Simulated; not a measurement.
## Simulated STM of Cr2CO2 MXene, 2 layers, AA

Aim: Tersoff-Hamann images and vacuum spectra of Cr2CO2 MXene, 2 layers, AA.

Program: an electronic-structure code. Level of theory: plane-wave DFT, PBE-D3(BJ), built-in PAW, in the first sound run; inputs show where later runs differ. Results are calculated unless marked as measured.

Most raw output is cut from this account.

### Step 1. Set-up

The cell holds 10 atoms: 4 O, 4 Cr and 2 C. Cell: a = 2.836 Å, b = 2.836 Å, c = 53.618 Å, α = 90.0°, β = 90.0°, γ = 120.0°. Vacuum lies along c.

### Step 2. Relaxing the slab

The starting cell is a guess, so the in-plane lattice and the atoms are relaxed first, with the slab cut off from its images along the normal.

input.yaml

```yaml
crystal:
  lattice:
    - [2.835976, 0.0, 0.0]
    - [-1.417988, 2.4560272605, 0.0]
    - [0.0, 0.0, 53.6175776963]
  atoms:
    - { symbol: O, position: [0.3333333333, 0.6666666667, 0.3944601921] }
    - { symbol: Cr, position: [0.6666666667, 0.3333333333, 0.4128383788], spin: 2.0 }
    - { symbol: C, position: [0.0, 0.0, 0.433708411] }
    - { symbol: Cr, position: [0.3333333333, 0.6666666667, 0.4545784432], spin: 2.0 }
    - { symbol: O, position: [0.6666666667, 0.3333333333, 0.4729566298] }
    - { symbol: O, position: [0.3333333333, 0.6666666667, 0.5270433702] }
    - { symbol: Cr, position: [0.6666666667, 0.3333333333, 0.5454215568], spin: 2.0 }
    - { symbol: C, position: [0.0, 0.0, 0.566291589] }
    - { symbol: Cr, position: [0.3333333333, 0.6666666667, 0.5871616212], spin: 2.0 }
    - { symbol: O, position: [0.6666666667, 0.3333333333, 0.6055398079] }
  periodic: [true, true, false]
magnetization:
  spin_polarized: true
kpoints:
  mp_grid: { grid: [11, 11, 1] }
hamiltonian:
  xc: pbe
  dispersion: d3bj
scf:
  occupations: { method: fermi_dirac, width: 0.05 }
  convergence: { dr2_threshold: 1.0e-09 }
relax:
  f_tol: 0.015
  max_steps: 90
  cell: {}
output:
  write_potential: true
  write_density: true
  volumetric_format: npy
```

Started as:

```console
dft run input.yaml --threads 4 --pin off --max-ram 6144MiB --backend cpu --events-out ev --progress --plain --runs-dir out
```

The job ended after 2.2 min (4 threads of Arm Neoverse V2, shared host; peak memory 1.3 GiB).

The steps of the relaxation:

| step | energy less that of the first step (eV) | largest force component (eV/Å) | volume (Å³) |
| --- | --- | --- | --- |
| 1 | 0.0000 | 0.8117 | 373.46 |
| 2 | -0.2620 | 0.6297 | 368.01 |
| 3 | -0.3379 | 0.6344 | 371.11 |
| 4 | -0.3772 | 0.6064 | 391.38 |
| 5 | -0.4514 | 0.3847 | 382.04 |
| 6 | -0.4722 | 0.1420 | 384.79 |
| 7 | -0.4759 | 0.0073 | 384.09 |
| 8* | -0.4893 | 0.0061 | 384.09 |
| 9 | -0.4890 | 0.0036 | 384.47 |
| 10* | -0.4894 | 0.0037 | 384.47 |

Relaxation steps marked * repeat the geometry before them on a plane-wave basis chosen anew for their cell, so energy and pressure can jump there.

The run keeps the 12 symmetry operations that it works with, so distortions that break them were not tested.

| cell as run | before | after | change |
| --- | --- | --- | --- |
| a (Å) | 2.836 | 2.877 | +1.5 % |
| b (Å) | 2.836 | 2.877 | +1.5 % |

The atoms that moved most (Å, along periodic axes as changes of fractional coordinates times the final cell, across vacuum about the mean position):

| atom | dx | dy | dz | length |
| --- | --- | --- | --- | --- |
| Cr4 | 0.000 | 0.000 | 0.219 | 0.219 |
| Cr7 | 0.000 | 0.000 | -0.219 | 0.219 |
| O5 | 0.000 | 0.000 | 0.160 | 0.160 |
| O6 | 0.000 | 0.000 | -0.160 | 0.160 |
| Cr2 | 0.000 | 0.000 | -0.092 | 0.092 |
| Cr9 | 0.000 | 0.000 | 0.092 | 0.092 |
| C3 | 0.000 | 0.000 | 0.063 | 0.063 |
| C8 | 0.000 | 0.000 | -0.063 | 0.063 |

This step gave:

```
energy at zero smearing : -16283.7118 eV
total moment            : 7.913 μB
```

Site moment by atom:

```csv
atom,site moment (μB)
O1,0.00
Cr2,1.71
C3,-0.21
Cr4,1.71
O5,-0.01
O6,-0.01
Cr7,1.71
C8,-0.21
Cr9,1.71
O10,0.00
```

The lattice constant a goes from 2.836 to 2.877 Å.

### Step 3. Images and spectra

This step: plane-wave DFT, PBE-D3(BJ), built-in PAW; Tersoff-Hamann images.

In the Tersoff-Hamann model the current follows the density of the states between the Fermi level and the bias, at the tip's place. That density is a faint tail, so the mesh is dense, empty bands are added and converged tightly, and narrow windows give the spectrum.

The cell differs from the one that the last finished run ended in (c 53.618 → 28.393 Å).

input.yaml

```yaml
crystal:
  lattice:
    - [2.877491008, 0.0, 0.0]
    - [-1.438745504, 2.4919803121, 0.0]
    - [0.0, 0.0, 28.3926503559]
  atoms:
    - { symbol: O, position: [0.3333333333, 0.6666666667, 0.2993732495] }
    - { symbol: Cr, position: [0.6666666667, 0.3333333333, 0.3321575779], spin: 1.71 }
    - { symbol: C, position: [0.0, 0.0, 0.3770441537], spin: -0.21 }
    - { symbol: Cr, position: [0.3333333333, 0.6666666667, 0.4219458208], spin: 1.71 }
    - { symbol: O, position: [0.6666666667, 0.3333333333, 0.4545751677], spin: -0.01 }
    - { symbol: O, position: [0.3333333333, 0.6666666667, 0.5454248323], spin: -0.01 }
    - { symbol: Cr, position: [0.6666666667, 0.3333333333, 0.5780541792], spin: 1.71 }
    - { symbol: C, position: [0.0, 0.0, 0.6229558463], spin: -0.21 }
    - { symbol: Cr, position: [0.3333333333, 0.6666666667, 0.6678424221], spin: 1.71 }
    - { symbol: O, position: [0.6666666667, 0.3333333333, 0.7006267505] }
magnetization:
  spin_polarized: true
kpoints:
  mp_grid: { grid: [24, 24, 1] }
hamiltonian:
  xc: pbe
  dispersion: d3bj
scf:
  occupations: { method: fermi_dirac, width: 0.05 }
  convergence: { dr2_threshold: 1.0e-09 }
  n_extra_bands: 18
efield:
  axis: 3
  dipole_correction: true
  ramp_position: 0.97
  ramp_width: 0.06
output:
  band_densities:
    - { e_range: [-1.2, 0] }
    - { e_range: [-2.0, 0] }
    - { e_range: [-2.8, 0] }
    - { e_range: [0, 1.2] }
    - { e_range: [0, 2.0] }
    - { e_range: [0, 2.8] }
    - { e_range: [-3.0, -2.8] }
    - { e_range: [-2.8, -2.6] }
    - { e_range: [-2.6, -2.4] }
    - { e_range: [-2.4, -2.2] }
    - { e_range: [-2.2, -2.0] }
    - { e_range: [-2.0, -1.8] }
    - { e_range: [-1.8, -1.6] }
    - { e_range: [-1.6, -1.4] }
    - { e_range: [-1.4, -1.2] }
    - { e_range: [-1.2, -1.0] }
    - { e_range: [-1.0, -0.8] }
    - { e_range: [-0.8, -0.6] }
    - { e_range: [-0.6, -0.4] }
    - { e_range: [-0.4, -0.2] }
    - { e_range: [-0.2, 0.0] }
    - { e_range: [0.0, 0.2] }
    - { e_range: [0.2, 0.4] }
    - { e_range: [0.4, 0.6] }
    - { e_range: [0.6, 0.8] }
    - { e_range: [0.8, 1.0] }
    - { e_range: [1.0, 1.2] }
    - { e_range: [1.2, 1.4] }
    - { e_range: [1.4, 1.6] }
    - { e_range: [1.6, 1.8] }
    - { e_range: [1.8, 2.0] }
    - { e_range: [2.0, 2.2] }
    - { e_range: [2.2, 2.4] }
    - { e_range: [2.4, 2.6] }
    - { e_range: [2.6, 2.8] }
    - { e_range: [2.8, 3.0] }
  band_residual_tolerance: 0.0001
  dos: { projected: true, e_range: [-5, 4] }
  write_potential: true
  write_density: true
  volumetric_format: npy
```

Run time: 1.9 min. Hardware: 4 threads; peak memory 1.8 GiB.

Numbers from this step:

| Quantity | Value |
| --- | --- |
| energy at zero smearing | -16283.7142 eV |
| total moment | 7.921 μB |
| work function, upper face | 6.243 eV |
| dipole along the normal | -3.33e-7 e·Å |
| decay constant at -1.2 V | 1.444 Å⁻¹ |
| decay constant at -2 V | 1.451 Å⁻¹ |
| decay constant at -2.8 V | 1.471 Å⁻¹ |
| decay constant at +1.2 V | 1.334 Å⁻¹ |
| decay constant at +2 V | 1.235 Å⁻¹ |
| decay constant at +2.8 V | 1.178 Å⁻¹ |

Tip height over the top atom over a1 and a2. Constant current at the density 3.488e-06 e/Å^3, sample bias +2 V, tip polarisation 0.4 along the up spin.

Ten even steps from '0' (3.984 Å) to '9' (4.020 Å):
```
33333333333333333333
33333222222222333333
33322211111122233333
33321110001112333444
43221000000122344444
43211000001123455555
43210000001234556655
43210000012345666665
43210000123456777765
43211011234567888765
43211112345788998875
43221223456899999865
43222234567899998765
43323345678999998765
43333455678999987655
33333456678898876654
33334456677887766544
33334455666766655443
33334455555555554433
33333444444444443333
```
Columns: a1 from 0 to 0.95; rows upwards: a2 from 0 to 0.95.

Tip height over the top atom over a1 and a2. Constant current at the density 3.064e-07 e/Å^3, sample bias -1.2 V.

Ten even steps from '0' (3.954 Å) to '9' (4.049 Å):
```
33333333333333333333
33333332222233333333
33332221111222333333
43322110001122334444
43321100001123344554
43321000001233455555
43210000001234566665
53210000012355677765
53210000123567788776
53211111235678888876
53221122356789999876
53322233567899999876
43322334578999999875
43333345678999998765
43333456788999988765
43334456788999887654
33334556778888776554
33334556677777665543
33334455566665554433
33334444555554444333
```
Columns: a1 from 0 to 0.95; rows upwards: a2 from 0 to 0.95.

Tip height over the top atom over a1 and a2. Constant current at the density 7.620e-07 e/Å^3, sample bias -2.8 V, tip polarisation 0.4 along the up spin.

Ten even steps from '_' (3.955 Å) to '@' (4.046 Å):
```
------------================------------
==------------::::::::::------------====
==------::::::........::::::------======
==----::::......__......::::----========
==----::....________....::----==++++++++
====--::..__________..::--====++++++++++
====::....________....::====++********++
++==::..__________..::==++****######****
++==::....____....::==++**####%%%%####**
++==::..........::==++**##%%%%%%%%%%##**
++==::::....::::==++**##%%@@@@@@@@%%##**
++==--::::::--==++**##%%@@@@@@@@@@%%##**
====--::::--====**##%%@@@@@@@@@@@@%%##**
==----------==++**##%%@@@@@@@@@@%%##**++
==--------==++**##%%%%@@@@@@@@%%%%##**++
==------==++++**##%%%%@@@@@@%%%%##**++++
==----====++++**####%%%%%%%%####**++++==
==--======++++****##########****++++====
----======++++++************++++++======
----============++++++++++============--
```
Columns: a1 from 0 to 0.95; rows upwards: a2 from 0 to 0.95.

Tip height over the top atom over a1 and a2. Constant current at the density 5.058e-05 e/Å^3, sample bias -2 V.

Ten even steps from '0' (2.33 Å) to '9' (2.65 Å):
```
22233344444444333222
22223333333333322222
33222222222222223333
33322111111122333343
43321100001123344444
44321000001234455555
54321000012345666666
54321000123456777776
54321001234567888876
64321112346778898877
54321123457889999887
54322234567899999876
54322345678999999876
43323346788999998876
43223456789999998765
33233456788999887654
32233456788888876543
22234456777877765443
22233456667766654332
22233445556555443322
```
Columns: a1 from 0 to 0.95; rows upwards: a2 from 0 to 0.95.

Density over a1 and a2. Constant height 4 Å over the top atom, sample bias +2 V.

Ten even steps from '0' (3.04 × 1e-6 e/Å³) to '9' (3.33 × 1e-6 e/Å³):
```
33333333333333333333
33332222222222233333
33322211111122233333
33221110001112233343
33221000000122334444
43211000001123445554
43210000001234555555
43210000012345666665
43210000123456777765
43211011234567888765
43211112345688998865
43221223456889998865
43222234567899998765
43222345678999998765
33333345678999987654
33333455678888876554
33333455677887765543
33334455666666655443
33333445555555544333
33333344444444433333
```
Columns: a1 from 0 to 0.95; rows upwards: a2 from 0 to 0.95.

Local density of states 4 A over the top atom against energy, zero at the Fermi level; values in e/(Å³ eV):

| energy (eV) | mean over the cell | over O (atom 10) | over Cr (atom 9) | over C (atom 8) |
| --- | --- | --- | --- | --- |
| -2.90 | 6.7e-8 | 1.0e-7 | 4.0e-8 | 6.2e-8 |
| -2.70 | 8.0e-8 | 1.3e-7 | 3.5e-8 | 7.7e-8 |
| -2.50 | 5.8e-8 | 8.6e-8 | 3.2e-8 | 5.6e-8 |
| -2.30 | 3.1e-8 | 4.3e-8 | 2.3e-8 | 2.8e-8 |
| -1.90 | 5.5e-8 | 6.8e-8 | 4.8e-8 | 5.0e-8 |
| -1.70 | 2.6e-7 | 2.8e-7 | 2.5e-7 | 2.5e-7 |
| -1.50 | 5.8e-7 | 6.3e-7 | 5.5e-7 | 5.7e-7 |
| -1.30 | 7.3e-7 | 7.9e-7 | 6.7e-7 | 7.3e-7 |
| -1.10 | 4.8e-7 | 5.2e-7 | 4.6e-7 | 4.7e-7 |
| -0.90 | 4.1e-7 | 4.8e-7 | 3.5e-7 | 4.0e-7 |
| -0.50 | 5.0e-8 | 5.9e-8 | 4.4e-8 | 4.5e-8 |
| -0.30 | 4.1e-8 | 5.8e-8 | 2.8e-8 | 3.8e-8 |
| -0.10 | 1.5e-7 | 1.8e-7 | 1.3e-7 | 1.5e-7 |
| 0.10 | 8.7e-7 | 9.4e-7 | 8.0e-7 | 8.7e-7 |
| 0.30 | 1.1e-6 | 1.2e-6 | 1.0e-6 | 1.1e-6 |
| 0.50 | 2.1e-6 | 2.3e-6 | 2.0e-6 | 2.0e-6 |
| 0.90 | 2.3e-7 | 2.3e-7 | 2.3e-7 | 2.3e-7 |
| 1.10 | 4.2e-7 | 4.2e-7 | 3.9e-7 | 4.4e-7 |
| 1.30 | 5.7e-7 | 6.4e-7 | 5.2e-7 | 5.6e-7 |
| 1.50 | 2.5e-6 | 2.7e-6 | 2.4e-6 | 2.6e-6 |
| 1.70 | 3.7e-6 | 3.7e-6 | 3.6e-6 | 3.7e-6 |
| 1.90 | 3.3e-6 | 3.4e-6 | 3.3e-6 | 3.2e-6 |
| 2.30 | 2.9e-6 | 3.2e-6 | 2.8e-6 | 2.8e-6 |
| 2.50 | 1.2e-6 | 1.3e-6 | 1.2e-6 | 1.1e-6 |
| 2.70 | 8.8e-6 | 9.0e-6 | 8.7e-6 | 8.8e-6 |
| 2.90 | 4.9e-6 | 5.0e-6 | 4.8e-6 | 4.9e-6 |

Spin polarisation of the vacuum states at 4 A against energy, zero at the Fermi level:

```
energy (eV)  mean over the cell  over O (atom 10)  over Cr (atom 9)  over C (atom 8)
      -2.90              0.0281            0.0484            -0.198            0.144
      -2.70              -0.189            -0.158            -0.327           -0.179
      -2.30              -0.169            -0.171            -0.105           -0.220
      -2.10              -0.375            -0.401            -0.324           -0.383
      -1.70             -0.0688           -0.0916           -0.0521          -0.0607
      -1.50              -0.354            -0.330            -0.396           -0.340
      -1.10               0.917             0.918             0.914            0.918
      -0.90               0.997             0.998             0.996            0.997
      -0.50               1.000             1.000             1.000                1
      -0.30               1.000             1.000                 1                1
      -0.10               0.914             0.893             0.971            0.890
       0.30               0.607             0.589             0.664            0.572
       0.50               0.643             0.646             0.657            0.624
       0.90                  -1                -1                -1               -1
       1.10                  -1                -1                -1               -1
       1.50               0.382             0.390             0.361            0.392
       1.70               0.330             0.326             0.329            0.334
       2.10              -0.177            -0.240            -0.130           -0.154
       2.30              -0.527            -0.562            -0.504           -0.512
       2.70              -0.835            -0.841            -0.825           -0.839
       2.90              -0.953            -0.962            -0.952           -0.946
```

States from -2 to 0 eV. The planar mean of the window's density by height over the top atom:

```csv
height over the top atom (Å),planar mean of the window's density (e/Å³)
1.50,0.00105
1.75,4.8e-4
2.00,2.2e-4
2.25,1.1e-4
2.50,5.1e-5
2.75,2.4e-5
3.00,1.2e-5
3.25,5.6e-6
3.50,2.7e-6
3.75,1.3e-6
4.00,6.3e-7
4.25,3.1e-7
4.50,1.5e-7
4.75,7.2e-8
5.00,3.5e-8
5.25,1.7e-8
5.50,8.4e-9
5.75,4.1e-9
6.00,2.0e-9
6.25,1.0e-9
6.50,4.9e-10
6.75,2.4e-10
```

Projected DOS per atom over height of the atomic layer and energy from the Fermi level. Layers: O Cr C Cr O O Cr C Cr O from below.

Ten even steps from '0' (0.05 states/eV) to '9' (2.10 states/eV), each cell a mean:
```
0222002220
0111001110
0202002020
1626116261
0929009290
1606116061
1909119091
0202002020
1737117371
1424114241
0303003030
1707117071
1404004041
0212002120
0010000100
1131111311
2242222422
2131221312
2121221212
2111221112
6211551126
9414994149
```
Columns: height of the atomic layer (Å) from 8.5 to 19.9 (not evenly spaced); rows upwards: energy from the Fermi level (eV) from -4.97 to 3.92.

Spin density in the ca plane at fractional y = 0.333, with atoms of Cr and O within 0.2 Å of it.

Ten even steps from '0' (0.0 e/Å³) to '9' (2.8 e/Å³), each cell a mean:
```
00000000000000000000110000000000000000011000
00000000000000000003641000000000000000265200
00000000000000000014972000000000000000398300
00000000000000000002531000000000000000144100
00000000000000000000100000000000000000011000
00000000000000000000000000000000000000000000
00000000000000000000000000000000000000000000
00000000000000000000000000000000000000000000
```
Columns run along c (16.0 Å, from fractional 0.07 to 0.64 of the cell), rows up along a (2.9 Å). Atoms in or near the plane, at fractional coordinates: Cr at (0.33, 0.67), O at (0.45, 0.67), Cr at (0.58, 0.67).

Band density in the ca plane at fractional y = 0.333, with atoms of Cr and O within 0.2 Å of it.

Values in Å⁻³, 5 rows by 16 columns, each cell a mean:
```
0.0 0.0 0.0 0.0 0.0 0.0 0.0 0.3 0.1 0.0 0.0 0.0 0.0 0.0 0.3 0.1
0.0 0.0 0.0 0.0 0.0 0.0 0.1 1.3 0.2 0.0 0.1 0.2 0.0 0.2 1.3 0.2
0.0 0.0 0.0 0.0 0.0 0.0 0.0 0.3 0.1 0.0 0.0 0.0 0.0 0.0 0.3 0.1
0.0 0.0 0.0 0.0 0.0 0.0 0.0 0.0 0.0 0.0 0.1 0.0 0.0 0.0 0.0 0.0
0.0 0.0 0.0 0.0 0.0 0.0 0.0 0.0 0.0 0.0 0.1 0.0 0.0 0.0 0.0 0.0
```
Columns run along c (16.0 Å, from fractional 0.07 to 0.64 of the cell), rows up along a (2.9 Å). Atoms in or near the plane, at fractional coordinates: Cr at (0.33, 0.67), O at (0.45, 0.67), Cr at (0.58, 0.67).

[end of part 1 of 2]

[Logs are printed without paths, hosts, clocks, repeated set-up lines and the standing remarks that a program may print on its own settings, such as how far it seeks lower states.]

[Hosts, paths, dates, database ids (printed as entryN), source tags and the programs' standing remarks are cut or masked in the printed files.]
